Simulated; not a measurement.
# Which metal contacts 2H-WTe2? The Schottky-Mott estimate

If a metal and one layer of 2H-WTe2 lined up by their vacuum levels alone, the barrier for electrons would be the work function less the affinity, and that for holes the ionisation energy less the work function. What does that give for common contact metals?

**Method.** Plane waves with PAW datasets (the program's set soft_2), PBE. Layers: cell and atoms relaxed with a dispersion term, band edges read against the vacuum level. Here the gap is 1.20 eV, the ionisation energy 4.64 eV and the affinity 3.44 eV. Metals: relaxed slabs of 7 layers at the tabulated experimental lattice constant, Fermi-Dirac smearing of 0.1 eV, Ni with spin. Labels allow 0.1 eV either way.

The runs side by side:

```
   metal  work function (eV)  barrier for electrons (eV)  barrier for holes (eV)           by the rule
Sc(0001)                3.59                        0.15                    1.05     favours electrons
 Al(111)                4.03                        0.59                    0.61               mid-gap
Hf(0001)                4.33                        0.89                    0.31         favours holes
Ti(0001)                4.37                        0.93                    0.27         favours holes
 Ag(111)                4.49                        1.05                    0.15         favours holes
 Mo(110)                4.56                        1.12                    0.08   at the valence edge
 Cu(111)                4.82                        1.38                   −0.18  no barrier for holes
  W(110)                4.84                        1.40                   −0.20  no barrier for holes
Ru(0001)                5.01                        1.57                   −0.37  no barrier for holes
 Ni(111)                5.06                        1.62                   −0.42  no barrier for holes
 Pd(111)                5.24                        1.80                   −0.60  no barrier for holes
 Au(111)                5.27                        1.83                   −0.63  no barrier for holes
 Pt(111)                5.71                        2.27                   −1.07  no barrier for holes
```

What this shows: By the rule the Fermi level lies over the conduction edge for 0, inside the gap for 6 and under the valence edge for 7 of the 13 metals. The middle of the gap lies 4.04 eV under the vacuum level: metals with a smaller work function favour electrons, those with a larger one holes. Worked for Cu(111): 4.82 − 3.44 = 1.38 eV and 4.64 − 4.82 = −0.18 eV, which add up to the gap, 1.20 eV.

What the numbers leave out: This is the limit without any interaction. A real contact lowers the metal's work function by compressing its electron tail, moves charge and can pin the Fermi level, so barriers at bonded contacts depend far less on the metal; van der Waals contacts come nearer to the rule. The layer is built from a prototype, and its stability was not tested. PBE gaps usually lie under quasiparticle gaps, which makes the two barriers together too small, and a missing barrier can be an artefact of that. Spin-orbit coupling is left out; in such layers it splits the valence bands and can move the edges by a tenth of an eV or more. The table is a selection: not every member that was run is listed.

Wall times in the study that this comes from, which may hold more runs than are used here, on shared hosts:

| run | level | formula | atoms | k-mesh | cutoff | hardware | runs | wall time |
| --- | --- | --- | --- | --- | --- | --- | --- | --- |
| cell relaxation | PBE-D3(BJ) | Te2W | 3 | 12×12×1 | 420 eV | 2 threads of Intel Xeon 6975P-C (Granite Rapids) | 1 | 30 s |
| SCF, bands and DOS | PBE-D3(BJ) | Te2W | 3 | 18×18×1 | 420 eV | 2 threads of Intel Xeon 6975P-C (Granite Rapids) | 1 | 11 s |
| SCF and bands | PBE-D3(BJ) | Te2W | 3 | 18×18×1 | 420 eV | 2 threads of Intel Xeon 6975P-C (Granite Rapids) | 2 | 10 to 11 s each |
| SCF | PBE | Sc | 7 | 14×14×1 | 420 eV to 1350 eV | 2 threads of Intel Xeon 6975P-C (Granite Rapids) | 3 | 40 s to 3.2 min each |
| SCF | LDA | Sc | 7 | 14×14×1 | 420 eV to 1061.2 eV | 2 threads of Intel Xeon 6975P-C (Granite Rapids) | 2 | 42 s to 3.1 min each |
| SCF | PBEsol | Sc | 7 | 14×14×1 | 420 eV | 2 threads of Intel Xeon 6975P-C (Granite Rapids) | 1 | 42 s |
| SCF | RPBE | Sc | 7 | 14×14×1 | 420 eV | 2 threads of Intel Xeon 6975P-C (Granite Rapids) | 1 | 43 s |
| SCF | r2SCAN | Sc | 7 | 14×14×1 | 500 eV | 2 threads of Intel Xeon 6975P-C (Granite Rapids) | 1 | 67 s |
| relaxation of atoms | PBE | Sc | 7 | 14×14×1 | 420 eV | 2 threads of Intel Xeon 6975P-C (Granite Rapids) | 1 | 50 s |
| SCF | PBE | Al | 7 | 16×16×1 | 420 eV to 570 eV | 2 threads of Arm Neoverse V2 | 3 | 8.6 to 12 s each |
| SCF | LDA | Al | 7 | 16×16×1 | 420 eV to 598.7 eV | 2 threads of Arm Neoverse V2 | 2 | 8.1 to 12 s each |
| SCF | PBEsol | Al | 7 | 16×16×1 | 420 eV | 2 threads of Arm Neoverse V2 | 1 | 7.6 s |
| SCF | RPBE | Al | 7 | 16×16×1 | 420 eV | 2 threads of Arm Neoverse V2 | 1 | 7.6 s |
| SCF | r2SCAN | Al | 7 | 16×16×1 | 500 eV | 2 threads of Arm Neoverse V2 | 1 | 16 s |
| relaxation of atoms | PBE | Al | 7 | 16×16×1 | 420 eV | 2 threads of Arm Neoverse V2 | 1 | 13 s |
| SCF | PBE | Hf | 7 | 15×15×1 | 420 eV to 1230 eV | 4 threads of Intel Xeon 6975P-C (Granite Rapids) | 3 | 51 s to 2.9 min each |
| SCF | LDA | Hf | 7 | 15×15×1 | 420 eV to 789.1 eV | 4 threads of Intel Xeon 6975P-C (Granite Rapids) | 2 | 45 to 48 s each |
| SCF | PBEsol | Hf | 7 | 15×15×1 | 420 eV | 4 threads of Intel Xeon 6975P-C (Granite Rapids) | 1 | 49 s |
| SCF | RPBE | Hf | 7 | 15×15×1 | 420 eV | 4 threads of Intel Xeon 6975P-C (Granite Rapids) | 1 | 49 s |
| SCF | r2SCAN | Hf | 7 | 15×15×1 | 500 eV | 4 threads of Intel Xeon 6975P-C (Granite Rapids) | 1 | 85 s |
| relaxation of atoms | PBE | Hf | 7 | 15×15×1 | 420 eV | 4 threads of Intel Xeon 6975P-C (Granite Rapids) | 1 | 2.8 min |
| SCF | PBE, spin-orbit | Hf | 7 | 15×15×1 | 420 eV | 4 threads of Intel Xeon 6975P-C (Granite Rapids) | 1 | 5.3 min |
| SCF | PBE | Ti | 7 | 16×16×1 | 420 eV to 1230 eV | 2 threads of Arm Neoverse N1 | 3 | 63 s to 7.6 min each |
| SCF | LDA | Ti | 7 | 16×16×1 | 420 eV to 1142.9 eV | 2 threads of Arm Neoverse N1 | 2 | 63 s to 6.5 min each |
| SCF | PBEsol | Ti | 7 | 16×16×1 | 420 eV | 2 threads of Arm Neoverse N1 | 1 | 62 s |
| SCF | RPBE | Ti | 7 | 16×16×1 | 420 eV | 2 threads of Arm Neoverse N1 | 1 | 60 s |
| SCF | r2SCAN | Ti | 7 | 16×16×1 | 500 eV | 2 threads of Arm Neoverse N1 | 1 | 2.1 min |
| relaxation of atoms | PBE | Ti | 7 | 16×16×1 | 420 eV | 2 threads of Arm Neoverse N1 | 1 | 3.1 min |
| SCF | PBE | various | 7 | 16×16×1 to 18×18×1 | 420 eV to 1800 eV | 4 threads of Arm Neoverse N1 | 24 | 37 s to 23 min each |
| SCF | LDA | various | 7 | 16×16×1 to 18×18×1 | 420 eV to 1251.7 eV | 4 threads of Arm Neoverse N1 | 16 | 36 s to 5.9 min each |
| SCF | PBEsol | various | 7 | 16×16×1 to 18×18×1 | 420 eV | 4 threads of Arm Neoverse N1 | 8 | 37 s to 1.7 min each |
| SCF | RPBE | various | 7 | 16×16×1 to 18×18×1 | 420 eV | 4 threads of Arm Neoverse N1 | 8 | 36 s to 1.7 min each |
| SCF | r2SCAN | various | 7 | 16×16×1 to 18×18×1 | 500 eV | 4 threads of Arm Neoverse N1 | 8 | 73 s to 3.1 min each |
| relaxation of atoms | PBE | various | 7 | 16×16×1 to 18×18×1 | 420 eV | 4 threads of Arm Neoverse N1 | 8 | 82 s to 4.4 min each |
| SCF | PBE, spin-orbit | various | 7 | 16×16×1 to 17×17×1 | 420 eV | 4 threads of Arm Neoverse N1 | 7 | 4.8 to 13 min each |
| SCF | PBE, spin-polarised | Ni | 7 | 19×19×1 | 420 eV to 1400 eV | 4 threads of Arm Neoverse N1 | 2 | 2.9 to 15 min each |
| SCF | LDA, spin-polarised | Ni | 7 | 19×19×1 | 420 eV to 1333.4 eV | 4 threads of Arm Neoverse N1 | 2 | 3.7 to 14 min each |
| SCF | PBEsol, spin-polarised | Ni | 7 | 19×19×1 | 420 eV | 4 threads of Arm Neoverse N1 | 1 | 2.9 min |
| SCF | RPBE, spin-polarised | Ni | 7 | 19×19×1 | 420 eV | 4 threads of Arm Neoverse N1 | 1 | 2.8 min |
| SCF | r2SCAN, spin-polarised | Ni | 7 | 19×19×1 | 500 eV | 4 threads of Arm Neoverse N1 | 1 | 34 min |
| relaxation of atoms | PBE, spin-polarised | Ni | 7 | 19×19×1 | 420 eV | 4 threads of Arm Neoverse N1 | 1 | 4.9 min |

[Logs are printed without paths, hosts, clocks, repeated set-up lines and the standing remarks that a program may print on its own settings, such as how far it seeks lower states.]
